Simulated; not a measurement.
# ZrTeSe monolayer, Janus: energy less the reference against strain, fitted and tested on a withheld row

System: ZrTeSe monolayer, Janus, 1 Zr, 1 Se and 1 Te in the cell.

Method: DFT PBE, scalar-relativistic, plane waves, PAW; PAW set soft_1. Settings shared by all rows: cutoff 420 eV. The width is clamped, so the contraction across the strain that a free sheet shows is left out. Spin-orbit coupling is left out, which can matter for the heavy elements here. The starting cell was built on a prototype and not taken from a measurement. Only the zone centre was solved, so an instability at another wavevector cannot show here.

Energies are extrapolated to zero smearing, and E0 is that at rest; the cell is clamped and the atoms are relaxed; all runs use 12×12×1 k points and Methfessel-Paxton smearing of 0.2 eV.

The table, with one value held back:

| strain (%) | energy less the reference (meV/atom) |
| --- | --- |
| -3 | 6.10 |
| -2 | 2.83 |
| -1 | 0.77 |
| 0 | 0.00 |
| 1 | 0.63 |
| 2 | 2.62 |
| 3 | 5.87 |
| 4 | ? |
| 5 | 15.97 |

Choose a law, fit it, and give the withheld energy less the reference (strain = 4 %).

**Law.** Counted from rest, the energy starts with the square of the strain, and a cubic term holds the first anharmonic part. In symbols, E = c2 x² + c3 x³, x in %, with energy less the reference in meV/atom.

**Fit.** Least squares on 7 rows gives c2 = 0.66712 and c3 = -0.0056075.

| strain (%) | computed | fit | computed − fit |
| --- | --- | --- | --- |
| -3 | 6.10 | 6.155 | -0.055 |
| -2 | 2.83 | 2.713 | 0.117 |
| -1 | 0.77 | 0.673 | 0.097 |
| 1 | 0.63 | 0.662 | -0.032 |
| 2 | 2.62 | 2.624 | -0.004 |
| 3 | 5.87 | 5.853 | 0.017 |
| 5 | 15.97 | 15.977 | -0.007 |

The cubic term is negative, so stretching costs less than compression of the same size.

**Prediction.** At strain = 4 % the law predicts 10.315 meV/atom. The computed value is 10.32 meV/atom, within one unit of its last digit of the prediction. The row lies between fitted rows, so this is an interpolation. The miss is of the size of the rounding of the printed values.

Wall times in the study that this comes from, which may hold more runs than are used here (PBE, ZrTeSe, 3 atoms, cutoff 420 eV), all on 4 threads of Arm Neoverse V2, shared host:

| run | k-mesh | runs | wall time |
| --- | --- | --- | --- |
| cell relaxation | 6×6×1 | 1 | 13 s |
| cell relaxation | 12×12×1 | 2 | 29 to 31 s each |
| DFPT phonons | 12×12×1 | 9 | 99 s to 2.8 min each |
| relaxation of atoms | 12×12×1 | 8 | 50 to 60 s each |

[Hosts, paths, dates, database ids (printed as entryN), source tags and the programs' standing remarks are cut or masked in the printed files.]
